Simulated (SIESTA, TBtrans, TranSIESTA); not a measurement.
# 3 Mo atoms in a Cu chain (relaxed at zero bias, lead layers held): electron transport, part 2 of 2

Aim: the current through 3 Mo atoms in a Cu chain (relaxed at zero bias, lead layers held) as the bias grows, with the potential solved under bias. The current runs along the third cell vector; the first and last atoms are layers of the leads.

SIESTA 5.4.2, TranSIESTA 5.4.2 and TBtrans 5.4.2; PBEsol, numerical atomic orbitals (DZP), PseudoDojo norm-conserving files converted to PSML; Green functions with half-infinite leads (the session's first sound run).

So far, transmission at the Fermi level: step 5 (transmission at zero bias, case first run) 0.998; step 7 (bias -0.3 V) 1.00. Also open channels of the lead: step 5 1.000.

In doubt: a PseudoDojo file used here is known to give poor structures and forces, which bears on pressures, cells, forces and phonons.

## Step 8: Self-consistent junction under bias, bias -0.6 V

This step: PBEsol, numerical atomic orbitals (DZP), PseudoDojo norm-conserving files converted to PSML; open system by non-equilibrium Green functions (TranSIESTA 5.4.2).

The bias moves on to -0.6 V from the last converged density.

The input, DEV.fdf:

```
SystemLabel DEV
NumberOfAtoms 15
NumberOfSpecies 2
%block ChemicalSpeciesLabel
  1 29 Cu
  2 42 Mo
%endblock ChemicalSpeciesLabel
LatticeConstant 1.0 Ang
%block LatticeVectors
  9.000000 0.000000 0.000000
  0.000000 9.000000 0.000000
  0.000000 0.000000 34.303200
%endblock LatticeVectors
AtomicCoordinatesFormat Ang
%block AtomicCoordinatesAndAtomicSpecies
  4.500000 4.500000 1.150000 1
  4.500000 4.500000 3.450000 1
  4.500000 4.500000 5.750000 1
  4.500000 4.500000 8.050000 1
  4.500000 4.500000 10.290889 1
  4.500000 4.500000 12.561663 1
  4.500000 4.500000 14.984759 2
  4.500000 4.500000 17.151583 2
  4.500000 4.500000 19.318438 2
  4.500000 4.500000 21.741543 1
  4.500000 4.500000 24.012311 1
  4.500000 4.500000 26.253200 1
  4.500000 4.500000 28.553200 1
  4.500000 4.500000 30.853200 1
  4.500000 4.500000 33.153200 1
%endblock AtomicCoordinatesAndAtomicSpecies
XC.Functional GGA
XC.Authors PBEsol
PAO.BasisSize DZP
PAO.EnergyShift 0.01 Ry
PAO.SplitNorm 0.15
Mesh.Cutoff 300 Ry
ElectronicTemperature 300 K
Spin non-polarized
MaxSCFIterations 120
SCF.MustConverge true
SCF.DM.Tolerance 0.002
SCF.H.Tolerance 0.03 eV
TS.SCF.DM.Tolerance 0.0001
TS.SCF.H.Tolerance 3.675e-04 Ry
SCF.Mixer.Method Pulay
SCF.Mixer.Weight 0.1
SCF.Mixer.History 4
WriteMullikenPop 1
%block kgrid.MonkhorstPack
  1 0 0 0.0
  0 1 0 0.0
  0 0 5 0.0
%endblock kgrid.MonkhorstPack
%block TS.Elecs
  Left
  Right
%endblock TS.Elecs
%block TS.Elec.Left
  HS ELEC.TSHS
  DM-init bulk
  chemical-potential Left
  semi-inf-direction -A3
  electrode-position 1
  bulk true
  Eta 0.0001 eV
  Out-of-core true
  tbt.Out-of-core false
%endblock TS.Elec.Left
%block TS.Elec.Right
  HS ELEC.TSHS
  DM-init bulk
  chemical-potential Right
  semi-inf-direction +A3
  electrode-position end -1
  bulk true
  Eta 0.0001 eV
  Out-of-core true
  tbt.Out-of-core false
%endblock TS.Elec.Right
%block TS.ChemPots
  Left
  Right
%endblock TS.ChemPots
%block TS.ChemPot.Left
  mu V/2
  contour.eq
    begin
      C-Left
      T-Left
    end
%endblock TS.ChemPot.Left
%block TS.Contour.C-Left
  part circle
  from -130.0 eV + V/2 to -10 kT + V/2
  points 40
  method g-legendre
%endblock TS.Contour.C-Left
%block TS.Contour.T-Left
  part tail
  from prev to inf
  points 10
  method g-fermi
%endblock TS.Contour.T-Left
%block TS.ChemPot.Right
  mu -V/2
  contour.eq
    begin
      C-Right
      T-Right
    end
%endblock TS.ChemPot.Right
%block TS.Contour.C-Right
  part circle
  from -130.0 eV - V/2 to -10 kT - V/2
  points 40
  method g-legendre
%endblock TS.Contour.C-Right
%block TS.Contour.T-Right
  part tail
  from prev to inf
  points 10
  method g-fermi
%endblock TS.Contour.T-Right
TS.Elecs.Neglect.Principal true
TS.Contours.Eq.Pole 2.5 eV
%block TS.Contours.nEq
  neq
%endblock TS.Contours.nEq
%block TS.Contour.nEq.neq
  part line
  from -|V|/2 - 5 kT to |V|/2 + 5 kT
  delta 0.02 eV
  method mid-rule
%endblock TS.Contour.nEq.neq
SaveElectrostaticPotential true
DM.UseSaveDM true
SolutionMethod transiesta
TS.Voltage -0.6 eV
TS.SCF.dQ.Converge false
TS.Contours.nEq.Eta 0.005 eV
```

On the command line:

```sh
$ OMP_NUM_THREADS=1 mpirun -n 4 siesta DEV.fdf > main.scf-0.6.out
```

Elapsed: 36 s, on 4 MPI ranks of Arm Neoverse V1, shared host; peak memory 1.1 GiB.

The potential energy less that at 0 V, bias -0.6 V oscillates, so the rows of the table below give means over windows of 2.1 Å about each position, cut where the curve ends. Its maxima inside the range that stand out by 2 % of the span (Å: eV): 6.5: -0.217, 12.7: 0.120, 15.1: 0.332, 17.2: 0.282, 19.2: 0.328, 21.8: 0.176. Its minima: 8.2: -0.241, 13.3: 0.0894, 16.2: 0.200, 18.1: 0.210, 20.9: 0.125, 23.0: 0.107.

Electrostatic, mean over the points within 1.5 Å of the atoms' projections. Potential energy less that at 0 V, bias -0.6 V against z; means over each step:

z (Å), potential energy less that at 0 V, bias -0.6 V (eV) and a bar from the least value:
```
     1.05     -0.284 
     3.15     -0.253 ##
     5.25     -0.225 ###
     7.35     -0.226 ###
     9.45     -0.154 #######
    11.55      0.022 ################
    13.65      0.148 #######################
    15.75      0.264 #############################
    17.85      0.252 #############################
    19.95      0.231 ############################
    22.05      0.146 #######################
    24.15      0.160 ########################
    26.25      0.195 ##########################
    28.35      0.216 ###########################
    30.45      0.245 ############################
    32.55      0.275 ##############################
```

The open region is not held to a fixed charge; it ends 0.044 electron over neutrality, which can shift levels. Over a third of the bias falls in the electrode layers or within 2 Å of them; a longer scattering region was not tried.

## Step 9: Transmission and current under bias, bias -0.6 V

This step: PBEsol, numerical atomic orbitals (DZP), PseudoDojo norm-conserving files converted to PSML; open system by non-equilibrium Green functions (TBtrans 5.4.2).

The input, TBT.fdf:

```
TS.Voltage -0.6 eV
%block TBT.k
  1 0 0 0.0
  0 1 0 0.0
  0 0 1 0.0
%endblock TBT.k
%block TBT.Contour.line
  from -2.0125 eV to 2.0125 eV
  delta 0.025 eV
  method mid-rule
%endblock TBT.Contour.line
TBT.T.Bulk true
TBT.DOS.Gf true
TBT.T.Eig 3
TBT.Elecs.Eta 0.0001 eV
TBT.DOS.A true
TBT.Current.Orb true
%include DEV.fdf
```

On the command line:

```sh
$ OMP_NUM_THREADS=1 mpirun -n 4 tbtrans TBT.fdf > main.tbt-0.6.out
```

Run time: 2.7 s. Hardware: 4 MPI ranks; peak memory 0.2 GiB.

One spin; bias -0.6 V. The transmission by energy, zero at the mean Fermi level:

```csv
energy (eV),transmission
-2.000,0.930
-1.900,0.879
-1.800,0.819
-1.700,0.750
-1.600,0.673
-1.500,0.589
-1.400,0.535
-1.300,0.845
-1.275,1.15
-1.200,0.594
-1.100,0.399
-1.000,0.346
-0.900,0.379
-0.800,0.869
-0.700,1.15
-0.600,1.28
-0.500,1.42
-0.400,1.59
-0.350,1.59
-0.300,0.968
-0.200,0.990
-0.100,0.998
0.000,1.000
0.100,0.998
0.200,0.994
0.300,0.988
0.400,0.998
0.500,0.999
0.600,0.998
0.700,0.998
0.800,0.999
0.900,0.999
0.950,0.999
1.000,0.999
1.100,0.998
1.200,0.995
1.300,0.990
1.400,0.982
1.500,0.971
1.600,0.957
1.700,0.939
1.800,0.917
1.900,0.890
2.000,0.857
```

The current is -46.6 μA for both spins, so I/V is 1.00 G0. TBtrans prints one spin, half of that.

## Step 10: Self-consistent junction under bias, bias -0.9 V

This step: PBEsol, numerical atomic orbitals (DZP), PseudoDojo norm-conserving files converted to PSML; open system by non-equilibrium Green functions (TranSIESTA 5.4.2).

The bias moves on to -0.9 V from the last converged density.

DEV.fdf, as its differences from that of step 8:

```diff
@@ -138,3 +138,3 @@
 SolutionMethod transiesta
-TS.Voltage -0.6 eV
+TS.Voltage -0.9 eV
 TS.SCF.dQ.Converge false
```

On the command line:

```sh
$ OMP_NUM_THREADS=1 mpirun -n 4 siesta DEV.fdf > main.scf-0.9.out
```

It took 36 s on 4 MPI ranks; peak memory 1.1 GiB.

The potential energy less that at 0 V, bias -0.9 V oscillates, so the rows of the table below give means over windows of 2.1 Å about each position, cut where the curve ends. Its maxima inside the range that stand out by 2 % of the span (Å: eV): 6.4: -0.326, 12.6: 0.145, 15.1: 0.523, 17.2: 0.419, 19.2: 0.518, 21.8: 0.256. Its minima: 8.2: -0.365, 13.3: 0.108, 16.2: 0.285, 18.1: 0.301, 20.9: 0.192, 23.0: 0.148.

Electrostatic, mean over the points within 1.5 Å of the atoms' projections. The potential energy less that at 0 V, bias -0.9 V by z; means over each step:

```csv
z (Å),"potential energy less that at 0 V, bias -0.9 V (eV)"
1.05,-0.426
3.15,-0.378
5.25,-0.338
7.35,-0.343
9.45,-0.259
11.55,-0.00856
13.65,0.209
15.75,0.398
17.85,0.372
19.95,0.359
22.05,0.213
24.15,0.217
26.25,0.270
28.35,0.313
30.45,0.362
32.55,0.411
```

The open region is not held to a fixed charge; it ends 0.043 electron over neutrality, which can shift levels. Over a third of the bias falls in the electrode layers or within 2 Å of them; a longer scattering region was not tried.

## Step 11: Side by side

Results by setting:

```csv
bias (V),excess charge of the open region (e)
-0.9,0.0425
-0.6,0.0444
-0.3,0.0432
```

The potential energy less that at 0 V (-0.9) oscillates, so the rows of the table below give means over windows of 2.1 Å about each position, cut where the curve ends. Its maxima inside the range that stand out by 2 % of the span (Å: eV): 6.4: -0.326, 12.6: 0.145, 15.1: 0.523, 17.2: 0.419, 19.2: 0.518, 21.8: 0.256. Its minima: 8.2: -0.365, 13.3: 0.108, 16.2: 0.285, 18.1: 0.301, 20.9: 0.192, 23.0: 0.148.

The runs together. The potential energy less that at 0 V by z; means over each step:

```csv
z (Å),-0.9 (eV),-0.6 (eV),-0.3 (eV)
1.05,-0.426,-0.284,-0.142
3.15,-0.378,-0.253,-0.126
5.25,-0.338,-0.225,-0.112
7.35,-0.343,-0.226,-0.111
9.45,-0.259,-0.154,-0.0555
11.55,-0.00856,0.0217,0.0353
13.65,0.209,0.148,0.0829
15.75,0.398,0.264,0.131
17.85,0.372,0.252,0.129
19.95,0.359,0.231,0.112
22.05,0.213,0.146,0.0756
24.15,0.217,0.160,0.0804
26.25,0.270,0.195,0.103
28.35,0.313,0.216,0.110
30.45,0.362,0.245,0.123
32.55,0.411,0.275,0.138
```

## Step 12: Transmission and current under bias, bias -0.9 V

This step: PBEsol, numerical atomic orbitals (DZP), PseudoDojo norm-conserving files converted to PSML; open system by non-equilibrium Green functions (TBtrans 5.4.2).

TBT.fdf, as its differences from that of step 9:

```diff
@@ -1,2 +1,2 @@
-TS.Voltage -0.6 eV
+TS.Voltage -0.9 eV
 %block TBT.k
```

On the command line:

```sh
$ OMP_NUM_THREADS=1 mpirun -n 4 tbtrans TBT.fdf > main.tbt-0.9.out
```

Run time: 2.7 s. Hardware: 4 MPI ranks; peak memory 0.2 GiB.

One spin; bias -0.9 V. The transmission by energy, zero at the mean Fermi level:

```csv
energy (eV),transmission
-2.000,0.963
-1.800,0.887
-1.600,0.772
-1.400,0.607
-1.200,0.958
-1.125,0.762
-1.000,0.483
-0.800,0.443
-0.600,1.27
-0.550,1.35
-0.500,1.47
-0.400,0.986
-0.200,0.997
0.000,0.999
0.200,0.994
0.400,0.986
0.550,1.000
0.600,0.999
0.800,0.998
1.000,0.998
1.200,0.996
1.400,0.987
1.600,0.968
1.800,0.938
2.000,0.895
```

The current is -69.6 μA for both spins, so I/V is 0.998 G0. TBtrans prints one spin, half of that.

## Step 13: Comparing the runs

The series side by side:

```csv
bias (V),"current (A, both spins)"
-0.9,-6.96e-5
-0.6,-4.66e-5
-0.3,-2.39e-5
```

The runs together. Transmission against energy, zero at the mean Fermi level:

```csv
energy (eV),-0.9,-0.6,-0.3
-2.000,0.963,0.930,0.870
-1.800,0.887,0.819,0.725
-1.600,0.772,0.673,0.559
-1.400,0.607,0.535,0.756
-1.350,0.558,0.595,1.09
-1.275,0.579,1.15,0.305
-1.200,0.958,0.594,0.305
-1.125,0.762,0.427,0.286
-1.000,0.483,0.346,0.333
-0.800,0.443,0.869,1.11
-0.600,1.27,1.28,1.34
-0.550,1.35,1.35,1.41
-0.500,1.47,1.42,1.51
-0.400,0.986,1.59,1.79
-0.275,0.994,0.976,2.20
-0.200,0.997,0.990,2.00
0.000,0.999,1.000,1.00
0.200,0.994,0.994,0.980
0.400,0.986,0.998,1.000
0.550,1.000,0.999,0.999
0.600,0.999,0.998,0.999
0.800,0.998,0.999,1.000
1.000,0.998,0.999,0.999
1.200,0.996,0.995,0.992
1.400,0.987,0.982,0.973
1.600,0.968,0.957,0.940
1.800,0.938,0.917,0.887
2.000,0.895,0.857,0.803
```

## Step 14: The I-V curve, case first run

This step: PBEsol, numerical atomic orbitals (DZP), PseudoDojo norm-conserving files converted to PSML; open system by non-equilibrium Green functions (SIESTA post-processed).

The currents of all voltages are gathered, beside the estimate that a fixed zero-bias T(E) would give.

The current through one cell, both spins by bias:

```csv
bias (V),self-consistent (μA),from the zero-bias transmission (μA)
0.000,0,0
-0.300,-23.9,-39.7
-0.600,-46.6,-84.3
-0.900,-69.6,-122
```

## Step 15: The junction at zero bias: xc = "BLYP" and pseudo = "spms-pbe-1.0"

This step: BLYP, numerical atomic orbitals (DZP), SPMS norm-conserving files converted to PSML; open system by non-equilibrium Green functions (TranSIESTA 5.4.2).

Changed here: functional BLYP, files spms-pbe-1.0. The functional moves the levels of the channel against the Fermi level. The electrode was run again at this level first.

DEV.fdf, as its differences from that of step 10:

```diff
@@ -32,3 +32,3 @@
 XC.Functional GGA
-XC.Authors PBEsol
+XC.Authors BLYP
 PAO.BasisSize DZP
@@ -39,3 +39,3 @@
 Spin non-polarized
-MaxSCFIterations 120
+MaxSCFIterations 200
 SCF.MustConverge true
@@ -44,6 +44,6 @@
 TS.SCF.DM.Tolerance 0.0001
-TS.SCF.H.Tolerance 3.675e-04 Ry
+TS.SCF.H.Tolerance 2.205e-04 Ry
 SCF.Mixer.Method Pulay
 SCF.Mixer.Weight 0.1
-SCF.Mixer.History 4
+SCF.Mixer.History 10
 WriteMullikenPop 1
@@ -138,3 +138,3 @@
 SolutionMethod transiesta
-TS.Voltage -0.9 eV
+TS.Voltage 0 eV
 TS.SCF.dQ.Converge false
```

On the command line:

```sh
$ OMP_NUM_THREADS=1 mpirun -n 4 siesta DEV.fdf > main.v0.scf0.out
```

Elapsed: 56 s, on 4 MPI ranks; peak memory 1.1 GiB.

Numbers from this step:

```
excess charge of the open region : 0.0196 e
```

The open region is not held to a fixed charge; it ends 0.020 electron over neutrality, which is small. The pseudopotentials were made with another functional than this run's, and the program warns of it.

## Step 16: Transmission at zero bias: xc = "BLYP" and pseudo = "spms-pbe-1.0"

This step: BLYP, numerical atomic orbitals (DZP), SPMS norm-conserving files converted to PSML; open system by non-equilibrium Green functions (TBtrans 5.4.2).

TBT.fdf, as its differences from that of step 12:

```diff
@@ -1,2 +1,2 @@
-TS.Voltage -0.9 eV
+TS.Voltage 0 eV
 %block TBT.k
```

On the command line:

```sh
$ OMP_NUM_THREADS=1 mpirun -n 4 tbtrans TBT.fdf > main.v0.tbt0.out
```

The job ended after 2.8 s (4 MPI ranks; peak memory 0.2 GiB).

Numbers from this step:

- transmission at the Fermi level: 0.9998
- conductance: 1.471 G₀
- thermopower: 60.43 μV/K

One spin. Table of transmission by energy, zero at the Fermi level:

energy (eV), transmission and a bar:
```
   -2.000       0.79 #######
   -1.800       0.63 #####
   -1.600       0.45 ###
   -1.450       1.10 ##########
   -1.400       0.22 #
   -1.200       0.14 
   -1.000       0.75 ######
   -0.800       1.16 ###########
   -0.600       1.34 #############
   -0.400       1.87 ##################
   -0.200       2.96 ##############################
   -0.150       3.01 ##############################
    0.000       1.00 #########
    0.200       0.99 #########
    0.375       1.00 #########
    0.400       1.00 #########
    0.600       1.00 #########
    0.800       0.99 #########
    1.000       0.98 #########
    1.200       0.96 #########
    1.400       0.94 ########
    1.600       0.90 ########
    1.800       0.85 #######
    2.000       0.75 ######
```

The conductance is 1.47 G0, 3.0 % over that of the case first run. That is a thermal mean; T at the Fermi level itself gives 1.000 G0.

## Step 17: Current against voltage, case functional BLYP, files spms-pbe-1.0

This step: BLYP, numerical atomic orbitals (DZP), SPMS norm-conserving files converted to PSML; open system by non-equilibrium Green functions (SIESTA post-processed).

Current through one cell, both spins against bias:

```csv
bias (V),self-consistent (μA),from the zero-bias transmission (μA)
0.000,0,0
-0.300,-23.9,-39.6
-0.600,-46.6,-82.8
```

## Step 18: What came out

| Item | Value |
| --- | --- |
| conductance, first run | 1.43 G₀ |
| conductance, functional BLYP, files spms-pbe-1.0 | 1.47 G₀ |
| largest force component left on a free atom in the relaxation shown, at its settings | 0.0259 eV/Å |
| current at -0.9 V, first run | -69.6 μA |
| current at -0.6 V, functional BLYP, files spms-pbe-1.0 | -46.6 μA |

**Reading.** The junction conducts 1.43 G0 at zero bias and carries -69.6 μA at -0.9 V. In the case first run the junction passes 79 % of what the lead's channels allow (their thermal mean is 1.80). A band edge or a sharp feature lies within a few thermal energies of the Fermi level, so the conductance differs from T(E_F), and it and the thermopower move with small shifts of the levels. At -0.9 V the self-consistent current is 0.57 times what the zero-bias transmission gives. No spin polarisation was allowed, although thin structures of Mo can carry moments. A band edge of the lead lies within 0.04 eV of the Fermi level in the cases first run and functional BLYP, files spms-pbe-1.0, so small shifts move those values. The leads are evenly spaced chains of single atoms, an idealisation: real ones can dimerise or buckle, and some carry moments. Of the session's 19 records, 5 are not shown: repeated electrode runs and relaxations, cycles of the same form as earlier ones, some side tests of settings, or summaries that rest on unsound runs.

[Logs are printed without paths, hosts, clocks, repeated set-up lines and the standing remarks that a program may print on its own settings, such as how far it seeks lower states.]

[Hosts, paths, dates, database ids (printed as entryN), source tags and the programs' standing remarks are cut or masked in the printed files.]
